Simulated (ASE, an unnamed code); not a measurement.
# How settings change the result for twisted Zr2CO2 MXene alternating trilayer, 27.80° (585 atoms), part 2 of 2

Aim: see how far forces, energy and gap of twisted Zr2CO2 MXene alternating trilayer, 27.80° (585 atoms) move when the settings change, and what each change costs. A setting counts as converged where the r.m.s. difference of forces stays under 1 % of the r.m.s. force.

unnamed code; Kohn-Sham DFT, PBE+D4, PAW (set soft_2), plane waves.

The cell: 117 C, 234 Zr and 234 O. Beside vacuum, support functions can miss their usual error bounds without a warning.

So far. Step 5 (Support functions high): Forces differ from the reference by 1.2 meV/Å r.m.s., 0.37 % of their size, within a tolerance of 1 %; the energy by -3.9 meV/atom. Step 6 (Γ point alone): Forces differ from the reference by 1.7 meV/Å r.m.s., 0.54 % of their size, within a tolerance of 1 %; the energy by +0.39 meV/atom and the gap by +0.036 eV. The setting is coarser than the default on purpose.

## (7) Support functions medium

The cell is solved in localised support functions. Besides, the program derives a nominal cutoff of 464 eV for this run, against the reference's 420.

This step: Kohn-Sham DFT, PBE+D4, PAW (set soft_2), localised support functions (medium) (unnamed code).

The input, input.yaml:

```yaml
crystal:
  lattice:
    - [20.6709, 0.0, 0.0]
    - [-10.33545, 17.90152, 0.0]
    - [0.0, 0.0, 31.49]
  atoms:
    [... the 585 atom lines of step 2 ...]
kpoints:
  mp_grid: { grid: [3, 3, 1] }
hamiltonian:
  xc: pbe
  dispersion: d4
scf:
  occupations: { method: gaussian, width: 0.05 }
  eigensolver: { kind: { support_functions: { accuracy: medium } } }
  mixing: { beta: 0.2 }
  max_iter: 150
output:
  forces: true
  eigenvalues: true
```

The run is started by

```
> dft run input.yaml --threads 32 --pin off --max-ram 143360MiB --backend cuda --events-out ev --progress --plain --runs-dir out
```

Numbers of over 12 decimals in the logs are rounded to 6 here.

Output:

```text
[...]
GPU FFT provider: cuFFT
GPU libraries: cuBLAS 13.8.1, cuFFT 12.4.0, cuSOLVER 12.3.2
[...]
Crystal: 585 atoms, lattice volume = 11652.576 Å³
Basis set: ecut = 464 eV, 264513 PW (Γ), exchange–correlation on 300×300×450 points (8 copies of the dense FFT grid, shifted against one another)
Bands: 2808, of which v1, the nominal top of the filled ones, is band 2340 counted from 1 (2339 counted from 0)
Symmetry: 1 space group operations
k-points: 5 of 9 (time reversal used)
[...]
GPU buffer pool allocated for 5062500 grid points (all kernels)
[...]
SCF iter   1: F=—  HF=-1142492.845606 eV  |F-HF|=—  |Δ(HF+E_count)|=         —  Δρ=1.47e-1  dr2=3.14e3  ethr=1.00e-1
[...]
SCF iter  18: F=—  HF=-1141980.031931 eV  |F-HF|=—  |Δ(HF+E_count)|=   6.69e-6  Δρ=7.54e-6  dr2=6.55e-6  ethr=4.51e-10  κ⁻¹=2.6e-5(r=7)
SCF iter  19: F=-1141980.031937 eV  HF=-1141980.031937 eV  |F-HF|=3.15e-7  |Δ(HF+E_count)|=   5.98e-6  Δρ=4.98e-6  dr2=2.58e-6  ethr=1.40e-10
SCF 1 converged in 19 iterations: F = -1141980.167554 eV  dr2 = 2.58e-6
[...]
SCF converged after 19 iterations
[...]
Free energy (F): -1141980.167554 eV
[...]
Internal energy: -1141980.167554 eV  (E = F + TS)
E sigma→0 (E₀):  -1141980.167554 eV
Fermi energy:    6.490702 eV
[...]
Σ components = -1141980.167554   (vs F -1141980.167554, Δ=0.00e0)
--- Forces (eV/Å), atoms counted from 1 ---
[... 585 lines of forces left out ...]
  max |Σ_I F_I| component: 4.75e-3 eV/Å
--- Band table (eV; the first three rows and the last of 5) ---
```

Elapsed: 1.9 min, on 1 × NVIDIA GB200 with 32 threads of Arm Neoverse V2, shared host; peak memory 3.6 GiB.

That memory is the host's; the program planned up to 36.4 GiB on the GPU.

Keys that differ from the reference: support_functions.accuracy = "medium", scf.max_iter = 150 and scf.mixing.beta = 0.2.

Forces differ from the reference by 1.0 meV/Å r.m.s., 0.32 % of their size, within a tolerance of 1 %; the energy by -3.7 meV/atom.

## (8) Cutoff 500 eV

A higher cutoff tests whether the basis of the reference is converged. It goes from 420 to 500 eV.

This step: Kohn-Sham DFT, PBE+D4, PAW (set soft_2), plane waves (unnamed code).

input.yaml, the sections that differ from step 7:

```yaml
scf:
  occupations: { method: gaussian, width: 0.05 }
output:
  forces: true
  populations: true
  dos:
    method: { smearing: { sigma: 0.08 } }
    de: 0.1
    projected: { site_lists: { C: [C], O: [O], Zr: [Zr] } }
  eigenvalues: true
basis:
  ecutwfc: "500 eV"
# crystal, kpoints, hamiltonian: as in step 7
```

Output:

```text
projector tables: rebuilt, as memory chose (as under --projector-tables rebuilt)
[...]
GPU FFT provider: cuFFT
GPU libraries: cuBLAS 13.8.1, cuFFT 12.4.0, cuSOLVER 12.3.2
[...]
Crystal: 585 atoms, lattice volume = 11652.576 Å³
Basis set: ecut = 500 eV, 295747 PW (Γ), exchange–correlation on 320×320×480 points (8 copies of the dense FFT grid, shifted against one another)
Bands: 2925, of which v1, the nominal top of the filled ones, is band 2340 counted from 1 (2339 counted from 0)
Symmetry: 1 space group operations
[...]
k-points: 5 of 9 (time reversal used)
[...]
GPU buffer pool allocated for 6144000 grid points (all kernels)
[...]
SCF iter   1: F=—  HF=-1141980.487484 eV  |F-HF|=—  |Δ(HF+E_count)|=         —  Δρ=5.00e-3  dr2=4.89e0  ethr=1.77e-3  ⟨swp⟩=8.4  Hψ=65637  notcnv=0  defer=1848
[...]
SCF iter  12: F=—  HF=-1141979.631231 eV  |F-HF|=—  |Δ(HF+E_count)|=   3.96e-8  Δρ=7.24e-7  dr2=1.80e-7  ethr=2.14e-12  ⟨swp⟩=16.0  Hψ=67109  notcnv=0
SCF iter  13: F=-1141979.631231 eV  HF=-1141979.631231 eV  |F-HF|=1.56e-8  |Δ(HF+E_count)|=   6.92e-8  Δρ=3.79e-7  dr2=2.98e-8  ethr=2.14e-12  ⟨swp⟩=2.0  Hψ=32640  notcnv=0
SCF 1 converged in 13 iterations: F = -1141979.631231 eV  dr2 = 2.98e-8
[...]
SCF converged after 13 iterations
Free energy (F): -1141979.631231 eV
[...]
Internal energy: -1141979.631231 eV  (E = F + TS)
E sigma→0 (E₀):  -1141979.631231 eV
Fermi energy:    6.490549 eV
[...]
Σ components = -1141979.631231   (vs F -1141979.631231, Δ=0.00e0)
--- Forces (eV/Å), atoms counted from 1 ---
[... 585 lines of forces left out ...]
  max |Σ_I F_I| component: 1.90e-5 eV/Å
--- Band table (eV; the first three rows and the last of 5) ---
--- Löwdin populations: 585 sites ---
  site symbol       q [e]
[... 585 lines, one an atom, left out ...]
  spilling = 0.003975 (of n_electrons = 4680.000000)
```

Elapsed: 6 min, on 1 × NVIDIA GB200 with 32 threads; peak memory 20 GiB; 9.5 min of CPU time.

That memory is the host's; the program planned up to 181 GiB on the GPU.

Forces differ from the reference by 0.66 meV/Å r.m.s., 0.21 % of their size, well within a tolerance of 1 %; the energy by -2.8 meV/atom.

## (9) Functional r2SCAN+D4 (500 eV)

The meta-GGA r2SCAN uses the kinetic energy density as well as the density and its gradient. Besides, the parameters of the dispersion term change with the functional and the cutoff goes from 420 to 500 eV.

This step: Kohn-Sham DFT, r2SCAN+D4, PAW (set soft_2), plane waves (unnamed code).

Changes to input.yaml since step 8:

```diff
@@ -10,3 +10,3 @@
 hamiltonian:
-  xc: pbe
+  xc: r2scan
   dispersion: d4
@@ -22,3 +22 @@
   eigenvalues: true
-basis:
-  ecutwfc: "500 eV"
```

Output:

```text
projector tables: rebuilt, as memory chose (as under --projector-tables rebuilt)
[...]
GPU FFT provider: cuFFT
GPU libraries: cuBLAS 13.8.1, cuFFT 12.4.0, cuSOLVER 12.3.2
[...]
Crystal: 585 atoms, lattice volume = 11652.576 Å³
Basis set: ecut = 500 eV, 295747 PW (Γ), exchange–correlation on 640×640×960 points (64 copies of the dense FFT grid, shifted against one another)
Bands: 2925, of which v1, the nominal top of the filled ones, is band 2340 counted from 1 (2339 counted from 0)
Symmetry: 1 space group operations
[...]
k-points: 5 of 9 (time reversal used)
[...]
GPU buffer pool allocated for 6144000 grid points (all kernels)
[...]
GPU projectors: by the tables: the GPU's memory has no room for the FFT box's points about the atoms
[...]
SCF iter   1: F=—  HF=-1144967.644109 eV  |F-HF|=—  |Δ(HF+E_count)|=         —  Δρ=1.20e-2  dr2=2.30e1  dr2_τ=3.73e1  ethr=1.77e-3  ⟨swp⟩=9.0  Hψ=60755  notcnv=0  defer=1921
[...]
SCF iter  11: F=—  HF=-1144978.384351 eV  |F-HF|=—  |Δ(HF+E_count)|=   4.19e-7  Δρ=1.30e-6  dr2=2.74e-7  dr2_τ=2.58e-8  ethr=1.69e-11  ⟨swp⟩=3.6  Hψ=30610  notcnv=0  defer=2817
SCF iter  12: F=-1144978.384351 eV  HF=-1144978.384351 eV  |F-HF|=1.21e-8  |Δ(HF+E_count)|=   1.86e-8  Δρ=4.57e-7  dr2=3.75e-8  dr2_τ=2.58e-9  ethr=2.14e-12  ⟨swp⟩=14.0  Hψ=65802  notcnv=0
SCF 1 converged in 12 iterations: F = -1144978.384351 eV  dr2 = 3.75e-8
[...]
SCF converged after 12 iterations
Free energy (F): -1144978.384351 eV
[...]
Internal energy: -1144978.384351 eV  (E = F + TS)
E sigma→0 (E₀):  -1144978.384351 eV
Fermi energy:    6.452766 eV
[...]
Σ components = -1144978.384351   (vs F -1144978.384351, Δ=0.00e0)
--- Forces (eV/Å), atoms counted from 1 ---
[... 585 lines of forces left out ...]
  max |Σ_I F_I| component: 3.77e-5 eV/Å
--- Band table (eV; the first three rows and the last of 5) ---
--- Löwdin populations: 585 sites ---
  site symbol       q [e]
[... 585 lines, one an atom, left out ...]
  spilling = 0.004158 (of n_electrons = 4680.000000)
```

Wall time 6.4 min (1 × NVIDIA GB200 with 32 threads); peak memory 20 GiB; 11 min of CPU time.

That memory is the host's.

The program notes that it cut back its plan to fit the GPU's memory.

Forces differ from the reference by 113 meV/Å r.m.s., 35 % of their size; the gap by +0.28 eV.

Runs without a result: k-mesh 4×4×1 (refused); k-mesh 4×4×1 (refused).

## (10) All settings compared

Each row is set against the plane-wave reference (Kohn-Sham DFT, PBE+D4, PAW (set soft_2), plane waves; r.m.s. force component 0.319 eV/Å). Energies are set beside the reference only for runs with its functional, potentials and electron count. Times are for 1 × NVIDIA GB200 with 32 threads of Arm Neoverse V2, shared host. The reference's time includes the DOS and grids, which some other runs skip.

```csv
run,"Δ force, r.m.s. (meV/Å)",share of r.m.s. force (%),Δ energy (meV/atom),Δ gap (eV),cycles,time,host memory (GiB)
reference,-,-,-,-,13,5.3 min,16
support functions high,1.18,0.370,-3.85,-1.0e-4,21,3.4 min,8.4
Γ point alone,1.72,0.539,0.389,0.0361,13,23 s,8.5
support functions medium,1.01,0.318,-3.69,0,19,1.9 min,3.6
cutoff 500 eV,0.662,0.207,-2.77,-1.0e-4,13,6 min,20
functional r2SCAN+D4 (500 eV),113,35.3,-,0.276,12,6.4 min,20
```

## (11) What the reference run shows

With the settings judged, the reference run is read for its physics.

Length of the force by element:

```
element  coordination  atoms  mean length of the force (eV/Å)  spread   least   most
      C           all    117                            0.238   0.104  0.0358  0.539
      O           all    234                            0.321   0.109  0.0664  0.661
     Zr           all    234                            0.769   0.153   0.370   1.12
```

Intrinsic-atomic-orbital charges by element:

```
element  coordination  atoms  mean charge (e)  spread   least    most
      C           all    117           -0.947   0.003  -0.955  -0.940
      O           all    234           -0.670  0.0051  -0.683  -0.657
     Zr           all    234             1.14  0.0061    1.13    1.16
```

By region:

```csv
region,atoms,mean length of the force (eV/Å),net charge (e)
layer 1,195,0.507,0
layer 2,195,0.468,0
layer 3,195,0.476,0
```

States in the cell by windows of 1 eV, zero at the Fermi level; some projections on atomic orbitals stand beside the total:

```
from (eV)  to (eV)  total    O p   Zr d    C p    C s
      -14      -11    0.0    0.0    0.0    0.0    0.0
      -11      -10   52.3    1.1    5.9    0.2   29.5
      -10       -9  181.7    2.2   44.9    0.7  110.0
       -9       -7    0.0    0.0    0.0    0.0    0.0
       -7       -6    5.0    2.2    1.5    0.7    0.0
       -6       -5  460.0  273.5  123.6   31.7    2.4
       -5       -4  765.5  532.5  157.8   38.8    7.1
       -4       -3  218.5  145.3   31.6   27.5    2.3
       -3       -2  314.6   77.7   90.6  130.3    0.7
       -2       -1  325.7   83.9   68.6  157.3    0.5
       -1        0   16.9    3.7    3.4    9.3    0.0
        0        1   92.1   21.4   63.9    3.1    0.8
        1        2  173.4   22.3  136.0    9.3    1.0
        2        3  316.5   23.2  256.9   22.7    0.4
```

Between -26 and -14 eV lie 468 more states.

The stored curve holds about 2808 of the 4680 electrons; the rest, give or take the few that broadening carries across the Fermi level, lie in deeper levels below its range.

Not all projections were asked for or kept, so they needn't add up to the total.

The levels nearest the highest filled one (over half full), pooled over k-points and spins:

```
level less the highest filled one (eV)  occupation
                               -0.0194           2
                               -0.0148           2
                               -0.0069           2
                               -0.0047           2
                               -0.0039           2
                                     0           2
                                  1.00           0
                                  1.01           0
                                  1.02           0
                                  1.02           0
                                  1.02           0
                                  1.03           0
```

Planar average of the electrostatic potential energy along the normal, with the Fermi level as zero, after a running mean with a triangular window 4 Å wide at its base:

```
height (Å)  potential energy (eV)
       0.0                   5.10
       0.9                   5.10
       1.7                   5.10
       2.6                   5.10
       3.6                   4.94
       4.5                   3.23
       5.4                  -1.90
       6.3                  -8.25
       7.1                 -10.76
       8.0                  -9.74
       8.9                 -10.06
       9.9                 -10.16
      10.8                  -5.24
      11.7                   0.32
      12.5                  -0.18
      13.4                  -6.11
      14.3                 -10.47
      15.2                 -10.07
      16.2                  -9.82
      17.1                 -10.75
      17.9                  -7.55
      18.8                  -1.44
      19.7                   0.54
      20.6                  -4.17
      21.4                  -9.63
      22.5                 -10.26
      23.3                  -9.65
      24.2                 -10.64
      25.1                  -9.06
      26.0                  -3.08
      26.8                   2.60
      27.7                   4.81
      28.7                   5.08
      29.6                   5.09
      30.5                   5.09
      31.3                   5.10
```

Mean intrinsic-atomic-orbital charges: C -0.95, O -0.67, Zr +1.14 e. The largest share in the top eV of filled states is C p (49 % of the projected weight), and in the lowest eV of empty states Zr d (76 % of the projected weight). The potential stands 5.59 eV above the highest filled level over the upper face and 5.60 eV under the lower one, a reading of the ionisation potential at this level.

## (12) Structure statistics

Bonds and neighbours are counted at the geometry of the runs.

Normalised to the volume that the atoms fill. Pair distribution functions g(r), in bins of 0.2 Å:

```csv
r (Å),total,O-O,O-Zr,O-C,Zr-Zr,Zr-C,C-C
2.00,0.09,0.00,0.28,0.00,0.00,0.00,0.00
2.20,2.79,0.00,8.70,0.00,0.00,0.00,0.00
2.40,2.35,0.00,0.00,0.00,0.00,14.70,0.00
2.60,0.00,0.00,0.00,0.00,0.00,0.00,0.00
2.80,0.02,0.16,0.00,0.00,0.00,0.00,0.00
3.00,1.52,0.36,0.00,9.12,0.00,0.00,0.00
3.20,0.78,2.36,0.00,0.00,1.74,0.00,3.24
3.40,2.88,5.79,0.00,0.00,9.30,0.00,11.55
3.60,0.37,0.33,0.99,0.00,0.00,0.00,0.00
3.80,0.13,0.27,0.26,0.00,0.00,0.00,0.00
4.00,1.75,0.34,2.84,0.00,0.00,4.92,0.00
4.20,0.15,0.26,0.33,0.00,0.00,0.01,0.00
4.40,0.76,0.23,0.24,4.08,0.00,0.00,0.00
4.60,0.28,0.32,0.31,0.00,0.82,0.00,0.00
4.80,0.30,0.26,0.18,0.00,1.27,0.00,0.00
5.00,1.49,1.81,3.66,0.00,0.20,0.00,0.00
5.20,2.13,0.29,3.24,0.34,0.28,5.92,0.00
5.40,0.21,0.22,0.21,0.43,0.20,0.00,0.00
5.60,1.08,0.21,0.29,5.74,0.23,0.00,0.09
5.80,1.54,2.64,0.15,0.40,5.12,0.00,4.87
6.00,0.40,1.36,0.21,0.41,0.25,0.06,0.00
6.20,0.26,0.19,0.26,0.38,0.15,0.38,0.00
6.40,0.23,0.17,0.13,0.41,0.21,0.38,0.00
6.60,1.01,2.04,0.30,0.30,2.05,0.35,3.70
6.80,1.16,1.94,2.18,0.42,0.14,0.36,0.00
7.00,1.33,0.14,2.00,0.31,0.19,3.62,0.00
7.20,0.74,0.15,0.30,3.38,0.18,0.35,0.00
7.40,0.55,0.28,0.35,0.40,1.72,0.30,0.20
```

Bonds by pair of elements; cutoffs follow the first minimum of g(r), held within bounds set by covalent radii, and pairs that aren't listed don't count as bonded:

| pair A-B | cutoff (Å) | bonds | mean length (Å) | spread (Å) | shortest (Å) | B about A | A about B |
| --- | --- | --- | --- | --- | --- | --- | --- |
| O-Zr | 2.82 | 702 | 2.13 | 0.014 | 2.09 | 3 | 3 |
| Zr-C | 2.81 | 702 | 2.35 | 0.014 | 2.31 | 3 | 6 |

How many atoms have how many bonded neighbours:

| element | mean | 3 | 6 |
| --- | --- | --- | --- |
| C | 6 | 0 | 117 |
| O | 3 | 234 | 0 |
| Zr | 6 | 0 | 234 |

For some of the pairs, g(r) has its first main peak near 3.31 Å (O-O), 2.13 Å (O-Zr), 2.99 Å (O-C), 3.32 Å (Zr-Zr), 2.35 Å (Zr-C) and 3.31 Å (C-C). By these cutoffs all C atoms have 6, all O atoms have 3 and all Zr atoms have 6 bonded neighbours.

A closer look about Zr67, which bears the longest force: 8 atoms, nearest first, numbered in the order of the input, with positions taken from that point.

| atom | x | y | z | distance (Å) | bonds | intrinsic-atomic-orbital charge (e) | Fx | Fy | Fz (eV/Å) |
| --- | --- | --- | --- | --- | --- | --- | --- | --- | --- |
| Zr67 | 0.00 | 0.00 | 0.00 | 0.00 | 6 | 1.13 | -0.28 | 0.38 | 1.02 |
| O69 | 1.32 | -1.37 | 0.95 | 2.13 | 3 | -0.67 | -0.09 | -0.09 | -0.35 |
| O104 | 0.52 | 1.85 | 0.97 | 2.15 | 3 | -0.67 | 0.09 | -0.03 | -0.59 |
| O44 | -1.88 | -0.44 | 0.97 | 2.16 | 3 | -0.67 | 0.10 | 0.00 | -0.46 |
| C66 | -0.54 | -1.81 | -1.36 | 2.33 | 6 | -0.95 | 0.03 | -0.04 | 0.15 |
| C96 | 1.84 | 0.49 | -1.34 | 2.33 | 6 | -0.95 | 0.07 | -0.22 | -0.16 |
| C101 | -1.32 | 1.40 | -1.34 | 2.34 | 6 | -0.95 | -0.19 | -0.12 | -0.07 |
| Zr92 | 3.16 | -0.90 | 0.01 | 3.28 | 6 | 1.14 | 0.29 | 0.10 | 0.95 |

The column of bonds counts only the pairs O-Zr within 2.82 Å, Zr-C within 2.81 Å; other neighbours, such as metal atoms beside each other in a compound, aren't counted, and periodic images can show an atom twice.

## (13) Summary of results

| Property | Result |
| --- | --- |
| free energy per atom | -1952.0992 eV/atom |
| r.m.s. force component | 0.3192 eV/Å |
| gap (highest filled to lowest empty level) | 1.005 eV |
| potential in mid-vacuum, over the Fermi level | 5.096 eV |
| wall time of the 6 DFT runs | 23 min |

In words: Tightening the reference moves its forces by 0.21 % with a cutoff of 500 eV, within the tolerance. No finished run tests a denser k-mesh on its own, so convergence there is open. Of the other numerical variants, support functions medium (0.32 %), support functions high (0.37 %) and Γ point alone (0.54 %) stay within 1 % of the reference. The change to functional r2SCAN+D4 (500 eV) moves the forces by 113 meV/Å r.m.s. (35 %). In energy the support functions at preset levels lie below plane waves at 420 eV. Their grid holds more waves than that cutoff, so part of the difference is likely the reference's own basis error.

Between filled and empty levels lie 1.00 eV (on the run's k-points); a semilocal functional tends to put such gaps too low. The potential stands 5.59 eV above the highest filled level over the upper face and 5.60 eV under the lower one, a reading of the ionisation potential at this level. Counting bonds as in the table, all C atoms have 6, all O atoms have 3 and all Zr atoms have 6 bonded neighbours.

Caveats: The geometry was built by rule, was displaced at random and isn't relaxed at this level: its force components are 0.32 eV/Å r.m.s.

[Logs are printed without paths, hosts, clocks, repeated set-up lines and the standing remarks that a program may print on its own settings, such as how far it seeks lower states.]

[Hosts, paths, dates, database ids (printed as entryN), source tags and the programs' standing remarks are cut or masked in the printed files.]
